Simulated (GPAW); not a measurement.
## O/Ta(100): work function by functional and basis

Aim: the work function of both faces of O/Ta(100), and its spread over functionals and bases.

Calculated with GPAW 26.7.0; GPAW, PAW setups; slab in vacuum, relaxation, in the first sound run; inputs show where later runs differ.

## (1) The structure

The cell holds 6 atoms: 5 Ta and 1 O. Its edges and angles: a = 3.310 Å, b = 3.310 Å, c = 26.980 Å, α = 90.0°, β = 90.0°, γ = 90.0°. Vacuum lies along c.

## (2) Relaxation

Forces are removed first; all later runs use this geometry. The lowest 3 atoms are held at bulk positions and keep their forces.

The input, run.py:

```python
import json
import numpy as np
from ase import Atoms
from ase.constraints import FixAtoms
from ase.optimize import BFGS
from gpaw import GPAW, PW

slab = Atoms(
    ['Ta', 'Ta', 'Ta', 'Ta', 'Ta', 'O'],
    positions=[
        [0.00000, 0.00000, 9.00000],
        [1.65500, 1.65500, 10.65500],
        [0.00000, 0.00000, 12.31000],
        [1.65500, 1.65500, 13.96500],
        [0.00000, 0.00000, 15.62000],
        [0.00000, 0.00000, 17.98000]],
    cell=[[3.31, 0.0, 0.0], [0.0, 3.31, 0.0], [0.0, 0.0, 26.98]],
    pbc=[True, True, False])

slab.calc = GPAW(mode=PW(500), xc='PBE', kpts={'size': (10, 10, 1), 'gamma': True},
                 occupations={'name': 'fermi-dirac', 'width': 0.1}, nbands='160%',
                 convergence={'density': 1e-05}, maxiter=200,
                 poissonsolver={'dipolelayer': 'xy'},
                 symmetry={'tolerance': 1e-3, 'extra_ids': [1, 1, 1, 0, 0, 0]}, txt='slab.txt')
result = {}
slab.set_constraint(FixAtoms([0, 1, 2]))
path = []
opt = BFGS(slab, maxstep=0.2)
opt.attach(lambda: path.append((slab.get_potential_energy(), slab.positions.tolist(), slab.get_forces().tolist())))
result['relaxed'] = bool(opt.run(fmax=0.03, steps=40))
result['path'] = path
energy = slab.get_potential_energy()
fermi = slab.calc.get_fermi_level()
v = slab.calc.get_electrostatic_potential().mean((0, 1)) - fermi
n = slab.calc.get_pseudo_density().mean((0, 1))
L = slab.cell[2, 2]
z = np.arange(len(v)) * L / len(v)
low, high = slab.positions[:, 2].min(), slab.positions[:, 2].max()
below, above = np.interp([low - 6.8, high + 6.8], z, v)
slopes = [np.interp(x, z, np.gradient(v, z)) for x in (low - 6.8, high + 6.8)]
eps = np.array([[slab.calc.get_eigenvalues(k, s) for k in range(len(slab.calc.get_ibz_k_points()))]
                for s in range(slab.calc.get_number_of_spins())]) - fermi
top, bottom = eps[eps < 0].max(), eps[eps > 0].min()
dipole = slab.get_dipole_moment()[2]
print(f'energy {energy:.4f} eV, Fermi level {fermi:.4f} eV, dipole {dipole:.5f} e A')
print(f'potential 6.8 A off the faces, from the Fermi level: lower {below:.4f} eV, upper {above:.4f} eV')
print(f'slope of the potential there: lower {slopes[0]:.5f}, upper {slopes[1]:.5f} eV/A')
print(f'nearest levels on the mesh: {top:.4f} and {bottom:.4f} eV')
print('magnetic moment', round(slab.get_magnetic_moment(), 3))
result.update(energy=energy, fermi=fermi, dipole=dipole, below=below, above=above, slopes=slopes, edges=[top, bottom],
              z=z.tolist(), v=v.tolist(), n=n.tolist(), positions=slab.positions.tolist(),
              forces=slab.get_forces(apply_constraint=False).tolist(), moments=slab.get_magnetic_moments().tolist())
json.dump(result, open('result.json', 'w'))
```

On the command line:

```console
OMP_NUM_THREADS=1 OPENBLAS_NUM_THREADS=1 python run.py
```

Log:

```text
Step          Energy          fmax
BFGS:    0      -50.339351        5.185747
BFGS:    1      -51.158452        5.953178
BFGS:    2      -53.413181        3.426009
BFGS:    3      -49.166516       39.500639
BFGS:    4      -53.502826        2.400624
BFGS:    5      -53.543637        1.617184
BFGS:    6      -53.573079        0.402441
BFGS:    7      -53.574362        0.132416
BFGS:    8      -53.574713        0.104393
BFGS:    9      -53.575299        0.022355
energy -53.4764 eV, Fermi level -0.3617 eV, dipole -0.27754 e A
potential 6.8 A off the faces, from the Fermi level: lower 3.9909 eV, upper 8.5721 eV
slope of the potential there: lower 0.00007, upper 0.00035 eV/A
nearest levels on the mesh: -0.0134 and 0.0574 eV
magnetic moment 0.0
```

Run time: 61 min. Hardware: 1 thread of Arm Neoverse V1, shared host; peak memory 0.41 GiB.

Step by step:

```tsv
step	energy less that of the first step (eV)	largest force (eV/Å)
1	0.0000	5.1857
2	-0.8310	5.9532
3	-3.1077	3.4260
4	1.1341	39.5006
5	-3.1977	2.4006
6	-3.2388	1.6172
7	-3.2686	0.4024
8	-3.2698	0.1324
9	-3.2700	0.1044
10	-3.2704	0.0224
```

The atoms that moved most (Å):

```tsv
atom	dx	dy	dz	length
O6	0.000	0.000	-0.328	0.328
Ta5	0.000	0.000	0.300	0.300
Ta4	0.000	0.000	0.054	0.054
```

The relaxed structure:

```cif
data_structure
_symmetry_space_group_name_H-M 'P 1'
_symmetry_Int_Tables_number 1
_cell_length_a 3.3100
_cell_length_b 3.3100
_cell_length_c 26.9800
_cell_angle_alpha 90.000
_cell_angle_beta 90.000
_cell_angle_gamma 90.000
_cell_volume 295.60
loop_
_atom_site_label
_atom_site_type_symbol
_atom_site_fract_x
_atom_site_fract_y
_atom_site_fract_z
_atom_site_occupancy
Ta1 Ta 0.00000 0.00000 0.33358 1
Ta2 Ta 0.50000 0.50000 0.39492 1
Ta3 Ta 0.00000 0.00000 0.45626 1
Ta4 Ta 0.50000 0.50000 0.51960 1
Ta5 Ta 0.00000 0.00000 0.59008 1
O6 O 0.00000 0.00000 0.65425 1
```

Numbers from this step:

- dipole along the normal: -0.2775 e·Å
- levels nearest the Fermi level on the mesh: -0.01345, 0.05740 eV from the Fermi level
- upper work function: 8.572 eV
- lower work function: 3.991 eV

The electrostatic potential energy of an electron (without an applied field's), less the Fermi level, planar mean oscillates, so the rows of the table below give means over windows of 1 Å about each position, cut where the curve ends. Its maxima inside the range that stand out by 2 % of the span (Å: eV): 9.8: -6.95, 11.5: -6.93, 13.2: -6.17, 14.9: -3.99, 17.2: 2.43, 26.5: 8.57. Its minima: 9.0: -17.6, 10.7: -17.3, 12.3: -17.1, 14.0: -17.2, 15.9: -17.3, 17.6: -2.55.

Table of electrostatic potential energy of an electron (without an applied field's), less the Fermi level, planar mean by z; means over each step:

```tsv
z (Å)	electrostatic potential energy of an electron (without an applied field's), less the Fermi level, planar mean (eV)
0	4.86
1	3.99
2	3.99
3	3.99
4	3.99
5	3.98
6	3.90
7	3.23
8	-1.77
9	-14.5
10	-9.89
11	-12.6
12	-12.8
13	-9.00
14	-14.2
15	-6.16
16	-13.8
17	-0.0864
18	2.94
19	8.39
20	8.57
21	8.57
22	8.57
23	8.57
24	8.57
25	8.57
26	8.57
```

The pseudo valence density, planar mean oscillates, so the rows of the table below give means over windows of 1 Å about each position, cut where the curve ends. Its maxima inside the range that stand out by 2 % of the span (Å: e/Å³): 9.1: 1.09, 10.6: 1.11, 12.3: 1.11, 14.1: 1.09, 16.0: 1.03, 17.7: 0.595. Its minima: 9.8: 0.417, 11.6: 0.417, 13.1: 0.390, 15.0: 0.312, 16.8: 0.234.

Pseudo valence density, planar mean against z; means over each step:

z (Å), pseudo valence density, planar mean (e/Å³) and a bar:
```
        4       0.00 
        5       0.00 
        6       0.00 
        7       0.02 #
        8       0.17 ######
        9       0.84 ##############################
       10       0.60 #####################
       11       0.76 ###########################
       12       0.78 ############################
       13       0.55 ###################
       14       0.85 ##############################
       15       0.41 ###############
       16       0.79 ############################
       17       0.34 ############
       18       0.36 #############
       19       0.02 #
       20       0.00 
       21       0.00
```

The relaxation lowered the energy of the cell by 3.27 eV (energies extrapolated to zero smearing; the optimiser's log prints free energies). The largest force left on a free atom is 0.022 eV/Å.

## (3) The slab's potential

The work function is the vacuum plateau of the electrostatic potential less the Fermi level; a dipole layer lets the two faces have plateaus of their own.

This step: GPAW, PAW setups; slab in vacuum (GPAW 26.7.0).

run.py: that of step 2 with these lines changed.

```diff
@@ -3,4 +3,2 @@
 from ase import Atoms
-from ase.constraints import FixAtoms
-from ase.optimize import BFGS
 from gpaw import GPAW, PW
@@ -13,5 +11,5 @@
         [0.00000, 0.00000, 12.31000],
-        [1.65500, 1.65500, 13.96500],
-        [0.00000, 0.00000, 15.62000],
-        [0.00000, 0.00000, 17.98000]],
+        [1.65500, 1.65500, 14.01885],
+        [0.00000, -0.00000, 15.92036],
+        [0.00000, -0.00000, 17.65160]],
     cell=[[3.31, 0.0, 0.0], [0.0, 3.31, 0.0], [0.0, 0.0, 26.98]],
@@ -23,10 +21,4 @@
                  poissonsolver={'dipolelayer': 'xy'},
-                 symmetry={'tolerance': 1e-3, 'extra_ids': [1, 1, 1, 0, 0, 0]}, txt='slab.txt')
+                 symmetry={'tolerance': 1e-3}, txt='slab.txt')
 result = {}
-slab.set_constraint(FixAtoms([0, 1, 2]))
-path = []
-opt = BFGS(slab, maxstep=0.2)
-opt.attach(lambda: path.append((slab.get_potential_energy(), slab.positions.tolist(), slab.get_forces().tolist())))
-result['relaxed'] = bool(opt.run(fmax=0.03, steps=40))
-result['path'] = path
 energy = slab.get_potential_energy()
```

Log:

```text
energy -53.4764 eV, Fermi level -0.3616 eV, dipole -0.27750 e A
potential 6.8 A off the faces, from the Fermi level: lower 3.9907 eV, upper 8.5721 eV
slope of the potential there: lower 0.00006, upper 0.00036 eV/A
nearest levels on the mesh: -0.0135 and 0.0574 eV
magnetic moment 0.0
```

It took 6.8 min on 1 thread; peak memory 0.4 GiB.

Numbers from this step:

```
levels nearest the Fermi level on the mesh : -0.01347, 0.05742 eV from the Fermi level
```

The electrostatic potential energy of an electron (without an applied field's), less the Fermi level, planar mean oscillates, so the rows of the table below give means over windows of 1 Å about each position, cut where the curve ends. Its maxima inside the range that stand out by 2 % of the span (Å: eV): 9.8: -6.95, 11.5: -6.93, 13.2: -6.17, 14.9: -3.99, 17.2: 2.43, 26.5: 8.57. Its minima: 9.0: -17.6, 10.7: -17.3, 12.3: -17.1, 14.0: -17.2, 15.9: -17.3, 17.6: -2.55.

The electrostatic potential energy of an electron (without an applied field's), less the Fermi level, planar mean by z; means over each step:

```tsv
z (Å)	electrostatic potential energy of an electron (without an applied field's), less the Fermi level, planar mean (eV)
0	4.86
1	3.99
2	3.99
3	3.99
4	3.99
5	3.98
6	3.90
7	3.23
8	-1.77
9	-14.5
10	-9.89
11	-12.6
12	-12.8
13	-9.00
14	-14.2
15	-6.16
16	-13.8
17	-0.0863
18	2.94
19	8.39
20	8.57
21	8.57
22	8.57
23	8.57
24	8.57
25	8.57
26	8.57
```

Table of pseudo valence density, planar mean by z:

```tsv
z (Å)	pseudo valence density, planar mean (e/Å³)
4.5	8.3e-5
5.0	2.4e-4
5.5	6.9e-4
6.0	0.00193
6.5	0.00548
7.0	0.0151
7.5	0.0394
8.0	0.124
8.5	0.472
9.0	1.06
9.5	0.574
10.0	0.467
10.5	1.01
11.0	0.765
11.5	0.420
12.0	0.812
12.5	0.971
13.0	0.434
13.5	0.538
14.0	1.06
14.5	0.554
15.0	0.313
15.5	0.642
16.0	1.02
16.5	0.366
17.0	0.266
17.5	0.571
18.0	0.380
18.5	0.0602
19.0	0.00876
19.5	0.00123
20.0	1.9e-4
20.5	3.0e-5
```

Force by atom:

```tsv
atom	x (eV/Å)	y (eV/Å)	z (eV/Å)	size
Ta1	0.00	0.00	1.10	1.10
Ta2	0.00	0.00	-0.94	0.94
Ta3	0.00	0.00	-0.08	0.08
Ta4	0.00	0.00	-0.01	0.01
Ta5	0.00	0.00	0.01	0.01
O6	0.00	0.00	-0.02	0.02
```

The potential is flat to 3.6e-4 eV/Å where it is read, so the vacuum is wide enough.

## (4) Self-consistent run: xc = "RPBE"

The same geometry under RPBE, to see how far the functional moves the levels against the vacuum.

run.py: that of step 3 with these lines changed.

```diff
@@ -17,3 +17,3 @@
 
-slab.calc = GPAW(mode=PW(500), xc='PBE', kpts={'size': (10, 10, 1), 'gamma': True},
+slab.calc = GPAW(mode=PW(500), xc='RPBE', kpts={'size': (10, 10, 1), 'gamma': True},
                  occupations={'name': 'fermi-dirac', 'width': 0.1}, nbands='160%',
```

Log:

```text
energy -51.0070 eV, Fermi level -0.2512 eV, dipole -0.27872 e A
potential 6.8 A off the faces, from the Fermi level: lower 3.8637 eV, upper 8.4654 eV
slope of the potential there: lower 0.00005, upper 0.00036 eV/A
nearest levels on the mesh: -0.0167 and 0.0421 eV
magnetic moment 0.0
```

Elapsed: 6.5 min, on 1 thread; peak memory 0.4 GiB.

Numbers from this step:

```yaml
dipole_along_the_normal: -0.2787 e·Å
levels_nearest_the_fermi_level_on_the_mesh: -0.01669, 0.04206 eV from the Fermi level
upper_work_function: 8.465 eV
lower_work_function: 3.864 eV
```

The electrostatic potential energy of an electron (without an applied field's), less the Fermi level, planar mean oscillates, so the rows of the table below give means over windows of 1 Å about each position, cut where the curve ends. Its maxima inside the range that stand out by 2 % of the span (Å: eV): 9.8: -7.05, 11.5: -7.04, 13.2: -6.27, 14.9: -4.09, 17.2: 2.30, 26.5: 8.47. Its minima: 9.0: -17.6, 10.7: -17.3, 12.3: -17.2, 14.0: -17.3, 15.9: -17.4, 17.6: -2.67.

Table of electrostatic potential energy of an electron (without an applied field's), less the Fermi level, planar mean by z; means over each step:

```tsv
z (Å)	electrostatic potential energy of an electron (without an applied field's), less the Fermi level, planar mean (eV)
0	4.74
1	3.86
2	3.86
3	3.86
4	3.86
5	3.85
6	3.76
7	3.10
8	-1.88
9	-14.6
10	-9.98
11	-12.7
12	-12.9
13	-9.10
14	-14.2
15	-6.26
16	-13.9
17	-0.221
18	2.83
19	8.28
20	8.46
21	8.46
22	8.46
23	8.46
24	8.47
25	8.47
26	8.47
```

The pseudo valence density, planar mean oscillates, so the rows of the table below give means over windows of 1 Å about each position, cut where the curve ends. Its maxima inside the range that stand out by 2 % of the span (Å: e/Å³): 9.1: 1.09, 10.6: 1.11, 12.3: 1.12, 14.1: 1.09, 16.0: 1.03, 17.7: 0.596. Its minima: 9.8: 0.416, 11.6: 0.416, 13.1: 0.389, 15.0: 0.312, 16.8: 0.233.

Table of pseudo valence density, planar mean by z; means over each step:

```tsv
z (Å)	pseudo valence density, planar mean (e/Å³)
4	4.0e-5
5	3.1e-4
6	0.00232
7	0.0174
8	0.167
9	0.838
10	0.595
11	0.759
12	0.782
13	0.548
14	0.850
15	0.413
16	0.787
17	0.343
18	0.362
19	0.0154
20	3.5e-4
21	9.8e-6
```

Force by atom:

```tsv
atom	x (eV/Å)	y (eV/Å)	z (eV/Å)	size
Ta1	0.000	0.000	0.859	0.859
Ta2	0.000	0.000	-0.947	0.947
Ta3	0.000	0.000	-0.078	0.078
Ta4	0.000	0.000	0.032	0.032
Ta5	0.000	0.000	-0.351	0.351
O6	0.000	0.000	0.536	0.536
```

The upper face's work function is 8.465 eV, against 8.572 eV in the first plane-wave PBE run at this geometry.

## (5) Self-consistent run: xc = "LDA"

The same geometry under LDA, to see how far the functional moves the levels against the vacuum.

run.py: that of step 4 with these lines changed.

```diff
@@ -17,3 +17,3 @@
 
-slab.calc = GPAW(mode=PW(500), xc='RPBE', kpts={'size': (10, 10, 1), 'gamma': True},
+slab.calc = GPAW(mode=PW(500), xc='LDA', kpts={'size': (10, 10, 1), 'gamma': True},
                  occupations={'name': 'fermi-dirac', 'width': 0.1}, nbands='160%',
```

Log:

```text
energy -58.6259 eV, Fermi level -0.6399 eV, dipole -0.27861 e A
potential 6.8 A off the faces, from the Fermi level: lower 4.2222 eV, upper 8.8221 eV
slope of the potential there: lower 0.00008, upper 0.00036 eV/A
nearest levels on the mesh: -0.0404 and 0.0218 eV
magnetic moment 0.0
```

Run time: 6.1 min. Hardware: 1 thread; peak memory 0.4 GiB.

Numbers from this step:

| Quantity | Value |
| --- | --- |
| dipole along the normal | -0.2786 e·Å |
| levels nearest the Fermi level on the mesh | -0.04037, 0.02177 eV from the Fermi level |
| upper work function | 8.822 eV |
| lower work function | 4.222 eV |

The upper face's work function is 8.822 eV, against 8.572 eV in the first plane-wave PBE run at this geometry.

## (6) OptPBE vdW: xc = "optPBE-vdW"

The same geometry under optPBE-vdW, to see how far the functional moves the levels against the vacuum (the van der Waals functionals take revPBE setups).

run.py: that of step 5 with these lines changed.

```diff
@@ -17,3 +17,3 @@
 
-slab.calc = GPAW(mode=PW(500), xc='LDA', kpts={'size': (10, 10, 1), 'gamma': True},
+slab.calc = GPAW(mode=PW(500), xc='optPBE-vdW', kpts={'size': (10, 10, 1), 'gamma': True},
                  occupations={'name': 'fermi-dirac', 'width': 0.1}, nbands='160%',
```

Log:

```text
energy -140.2696 eV, Fermi level -0.4960 eV, dipole -0.27993 e A
potential 6.8 A off the faces, from the Fermi level: lower 4.1866 eV, upper 8.8082 eV
slope of the potential there: lower 0.00003, upper 0.00037 eV/A
nearest levels on the mesh: -0.0317 and 0.0170 eV
magnetic moment 0.0
```

Elapsed: 7 min, on 1 thread; peak memory 0.62 GiB.

This step gave:

| Item | Value |
| --- | --- |
| dipole along the normal | -0.2799 e·Å |
| levels nearest the Fermi level on the mesh | -0.03168, 0.01696 eV from the Fermi level |
| upper work function | 8.808 eV |
| lower work function | 4.187 eV |

The electrostatic potential energy of an electron (without an applied field's), less the Fermi level, planar mean oscillates, so the rows of the table below give means over windows of 1 Å about each position, cut where the curve ends. Its maxima inside the range that stand out by 2 % of the span (Å: eV): 9.8: -6.95, 11.5: -6.95, 13.2: -6.18, 14.9: -4.02, 17.2: 2.48, 26.5: 8.81. Its minima: 9.0: -17.5, 10.7: -17.3, 12.3: -17.1, 14.0: -17.2, 15.9: -17.3, 17.6: -2.41.

Table of electrostatic potential energy of an electron (without an applied field's), less the Fermi level, planar mean by z; means over each step:

z (Å), electrostatic potential energy of an electron (without an applied field's), less the Fermi level, planar mean (eV) and a bar from the least value:
```
        0        5.1 #########################
        1        4.2 ########################
        2        4.2 ########################
        3        4.2 ########################
        4        4.2 ########################
        5        4.2 ########################
        6        4.1 ########################
        7        3.3 #######################
        8       -1.7 ################
        9      -14.5 
       10       -9.9 ######
       11      -12.6 ##
       12      -12.8 ##
       13       -9.0 #######
       14      -14.2 
       15       -6.2 ###########
       16      -13.7 #
       17       -0.1 ###################
       18        3.1 #######################
       19        8.6 ##############################
       20        8.8 ##############################
       21        8.8 ##############################
       22        8.8 ##############################
       23        8.8 ##############################
       24        8.8 ##############################
       25        8.8 ##############################
       26        8.8 ##############################
```

The upper face's work function is 8.808 eV, against 8.572 eV in the first plane-wave PBE run at this geometry.

(Continued in part 2 of 2.)

[Logs are printed without paths, hosts, clocks, repeated set-up lines and the standing remarks that a program may print on its own settings, such as how far it seeks lower states.]

[Hosts, paths, dates, database ids (printed as entryN), source tags and the programs' standing remarks are cut or masked in the printed files.]
